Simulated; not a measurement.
# SnO2 (1T monolayer): band edges against the vacuum level, part 2 of 2

Aim: where the band edges of SnO2 (1T monolayer) lie below the vacuum, level by level.

Density functionals and G0W0, plane waves, PAW, Coulomb interaction cut off across the vacuum. Known limits of the many-body steps: not at the basis limit; coarse mesh for a sheet; no spin-orbit coupling.

So far. Step 5 (PBE0, 6×6×1 mesh): The gap stands +2.36 eV against PBEsol. Step 6 (G0W0@PBEsol, 89 bands, 6×6×1 mesh): The gap on the mesh goes from 2.82 eV to 5.68 eV, a correction of +2.86 eV. Between the two edge states, bare exchange in place of the xc potential would open the gap by 9.38 eV, and correlation takes back 6.52 eV. The start differs from the 2.80 eV found before because this mesh misses an edge.

## (7) G0W0@PBEsol, 229 bands, 6×6×1 mesh

Level of this step: G0W0 on PBEsol, plane waves, PAW; PAW set soft_1.

Bands and screening cutoff are moved together, since each hides the error of the other.

File input.yaml:

```yaml
crystal:
  lattice:
    - [3.1913106965, 0.0, 0.0]
    - [-1.5956553482, 2.7637561345, 0.0]
    - [0.0, 0.0, 27.2]
  atoms:
    - { symbol: Sn, position: [0.0, 0.0, 0.5] }
    - { symbol: O, position: [0.3333333333, 0.6666666667, 0.5369635201] }
    - { symbol: O, position: [0.6666666667, 0.3333333333, 0.4630364799] }
  periodic: [true, true, false]
kpoints:
  mp_grid: { grid: [6, 6, 1] }
hamiltonian:
  xc: pbesol
  pseudopotentials: { kind: paw, paw: { folder: soft_1 }, xc_functional: pbe }
scf:
  occupations: { method: fixed }
gw:
  n_empty_bands: 216
  ecut_chi: 54.0
  qp_bands: [v2, c2]
  qp_kpoints: band_edges
  screening: { model: contour_deformation }
```

The run is started by

```sh
> dft run input.yaml --threads 4 --pin off --max-ram 17510MiB --backend cpu --events-out ev --progress --plain --runs-dir out
```

Numbers of over 12 decimals in the logs are rounded to 6 here.

What it wrote:

```text
[...]
Crystal: 3 atoms, lattice volume = 239.904 Å³
Basis set: ecut = 420 eV, 4759 PW (Γ)
Bands: 17, of which v1, the nominal top of the filled ones, is band 13 counted from 1 (12 counted from 0)
Symmetry: 12 space group operations
[...]
k-points: 7 of 36
[...]
5    15      0.0316    -8.7305    -3.8034   -14.2258  0.8155     1.7681     1.7235  root
     6    12     -8.5476   -26.1851     4.6525   -20.5370  0.7527    -9.5636    -9.5433  root
     6    13     -8.5476   -26.1851     4.6525   -20.5370  0.7527    -9.5636    -9.5433  root
     6    14     -1.8720   -15.1059    -3.6291   -21.0335  0.7866     0.5371     0.4264  root ?
     6    15      1.5987    -8.5745    -4.2723   -14.6396  0.7793     3.4127     3.3915  root
[key lines of the parts left out:]
SCF converged after 9 iterations
Free energy (F): -7071.076332 eV
Fermi energy:    -8.422941 eV
```

Wall time 30 s (4 threads of Arm Neoverse V1, shared host); peak memory 1.1 GiB; 1.9 min of CPU time.

Numbers from this step:

```yaml
bands_summed: 229
plane_waves_in_the_screening_matrix: 183
g0w0_gap_on_the_mesh: 5.232 eV
k_of_the_valence_top: 0.1667, 0.3333, 0
k_of_the_conduction_bottom: 0, 0, 0
starting_gap_on_the_mesh: 2.820 eV
least_direct_g0w0_gap_on_the_computed_points: 5.758 eV
```

Against the run with 6×6×1 mesh, 76 empty bands, screening to 27 eV, PAW set soft_1 files, the gap moves by −0.45 eV.

## (8) G0W0@PBEsol, 478 bands, 6×6×1 mesh

input.yaml, as its differences from that of step 7:

```diff
@@ -17,5 +17,6 @@
   occupations: { method: fixed }
+  convergence: { dr2_threshold: 1.0e-10 }
 gw:
-  n_empty_bands: 216
-  ecut_chi: 54.0
+  n_empty_bands: 465
+  ecut_chi: 90.0
   qp_bands: [v2, c2]
```

What it wrote:

```text
[...]
Crystal: 3 atoms, lattice volume = 239.904 Å³
Basis set: ecut = 420 eV, 4759 PW (Γ)
Bands: 17, of which v1, the nominal top of the filled ones, is band 13 counted from 1 (12 counted from 0)
Symmetry: 12 space group operations
[...]
k-points: 7 of 36
[...]
1    15     -1.7047    -9.1917    -3.4006   -13.9794  0.8226    -0.2935    -0.3177  root
[...]
6    12     -8.5476   -26.1851     4.5255   -20.5370  0.7477    -9.6963    -9.6702  root
     6    13     -8.5476   -26.1851     4.5255   -20.5370  0.7477    -9.6963    -9.6702  root
     6    14     -1.8720   -15.1059    -3.9145   -21.0335  0.7808     0.2163     0.1412  root
     6    15      1.5988    -8.5745    -4.4944   -14.6396  0.7760     3.1809     3.1695  root
[key lines of the parts left out:]
SCF converged after 10 iterations
Free energy (F): -7071.076332 eV
Fermi energy:    -8.422911 eV
```

Run time: 2.3 min. Hardware: 4 threads; peak memory 2.3 GiB.

Numbers from this step:

```
bands summed                                 : 478
plane waves in the screening matrix          : 505
G0W0 gap on the mesh                         : 5.229 eV
k of the valence top                         : 0.1667, 0.3333, 0
k of the conduction bottom                   : 0, 0, 0
starting gap on the mesh                     : 2.820 eV
least direct G0W0 gap on the computed points : 5.810 eV
```

Against the run with 6×6×1 mesh, 216 empty bands, screening to 54 eV, PAW set soft_1 files, the gap moves by −0.003 eV.

## (9) G0W0@PBEsol, 867 bands, 6×6×1 mesh

input.yaml, as its differences from that of step 8:

```diff
@@ -17,6 +17,5 @@
   occupations: { method: fixed }
-  convergence: { dr2_threshold: 1.0e-10 }
 gw:
-  n_empty_bands: 465
-  ecut_chi: 90.0
+  n_empty_bands: 854
+  ecut_chi: 135.0
   qp_bands: [v2, c2]
```

What it wrote:

```text
[...]
Crystal: 3 atoms, lattice volume = 239.904 Å³
Basis set: ecut = 420 eV, 4759 PW (Γ)
Bands: 17, of which v1, the nominal top of the filled ones, is band 13 counted from 1 (12 counted from 0)
Symmetry: 12 space group operations
[...]
k-points: 7 of 36
[...]
1    15     -1.7047    -9.1918    -3.4998   -13.9794  0.8220    -0.3965    -0.4169  root
[...]
6    12     -8.5476   -26.1851     4.3580   -20.5370  0.7450    -9.8732    -9.8377  root
     6    13     -8.5476   -26.1851     4.3580   -20.5370  0.7450    -9.8732    -9.8377  root
     6    14     -1.8720   -15.1059    -4.1266   -21.0335  0.7787    -0.0149    -0.0710  root
     6    15      1.5987    -8.5745    -4.6362   -14.6396  0.7757     3.0360     3.0277  root
[key lines of the parts left out:]
SCF converged after 9 iterations
Free energy (F): -7071.076332 eV
Fermi energy:    -8.422941 eV
```

Elapsed: 9.9 min, on 4 threads; peak memory 5.2 GiB; 39 min of CPU time.

Numbers from this step:

| Item | Value |
| --- | --- |
| bands summed | 867 |
| plane waves in the screening matrix | 765 |
| G0W0 gap on the mesh | 5.290 eV |
| k of the valence top | 0.1667, 0.3333, 0 |
| k of the conduction bottom | 0, 0, 0 |
| starting gap on the mesh | 2.820 eV |
| least direct G0W0 gap on the computed points | 5.857 eV |

Against the run with 6×6×1 mesh, 465 empty bands, screening to 90 eV, PAW set soft_1 files, the gap moves by +0.06 eV.

## (10) Edges on one scale

Energies in eV below the vacuum level of the top face. Times are wall times on 4 threads of Arm Neoverse V1, shared host, good to a factor of about two.

| level | mesh | ionisation potential | electron affinity | difference | time |
| --- | --- | --- | --- | --- | --- |
| PBEsol | 9×9×1 | 8.40 | 5.60 | 2.80 | 2.4 s |
| r2SCAN | 9×9×1 | 8.78 | 5.37 | 3.41 | 4.4 s |
| HSE06 | 6×6×1 | 9.60 | 5.18 | 4.42 | 41 s |
| PBE0 | 6×6×1 | 10.01 | 4.85 | 5.16 | 40 s |
| G0W0@PBEsol, 89 bands | 6×6×1 | 9.69 | 4.01 | 5.68 | 9.2 s |
| G0W0@PBEsol, 229 bands | 6×6×1 | 9.42 | 4.18 | 5.23 | 30 s |
| G0W0@PBEsol, 478 bands | 6×6×1 | 9.54 | 4.32 | 5.23 | 2.3 min |
| G0W0@PBEsol, 867 bands | 6×6×1 | 9.71 | 4.42 | 5.29 | 9.9 min |

## (11) Summary of results

| Quantity | Value |
| --- | --- |
| PBEsol | IP 8.40 eV, EA 5.60 eV |
| r2SCAN | IP 8.78 eV, EA 5.37 eV |
| HSE06 | IP 9.60 eV, EA 5.18 eV |
| PBE0 | IP 10.01 eV, EA 4.85 eV |
| G0W0@PBEsol, 867 bands (short of the band limit) | IP 9.71 eV, EA 4.42 eV |
| estimated G0W0 limit | IP 9.92 eV, EA 4.56 eV |
| known limits | not at the basis limit; coarse mesh for a sheet; no spin-orbit coupling |

**Reading.** From 89 to 867 bands the ionisation potential grows by +0.02 eV while the gap changes by −0.39 eV. A line in one over the bands estimates limits of 9.92 eV and 4.56 eV; the pair below gives 9.66 eV for the first, so the estimate is still climbing and is likely low. Absolute G0W0 levels, the valence edge above all, usually converge more slowly with bands than the gap, and all values hold for this one mesh. The mesh in the plane is coarse for a sheet; gap and any exciton binding can still move on denser ones. The many-body steps are scalar-relativistic: spin-orbit coupling is not in them.

[Paths, hosts, dates, memory and timing lines, banners, echoed tables and standing remarks are left out of the program output.]

[Logs are printed without paths, hosts, clocks, repeated set-up lines and the standing remarks that a program may print on its own settings, such as how far it seeks lower states.]

[Runs of the session that timed out or met a known fault of the program may be left out.]

[Cells called generated may have been cut or substituted from an entry of the Crystallography Open Database or the Materials Project.]

[Hosts, paths, dates, database ids (printed as entryN), source tags and the programs' standing remarks are cut or masked in the printed files.]
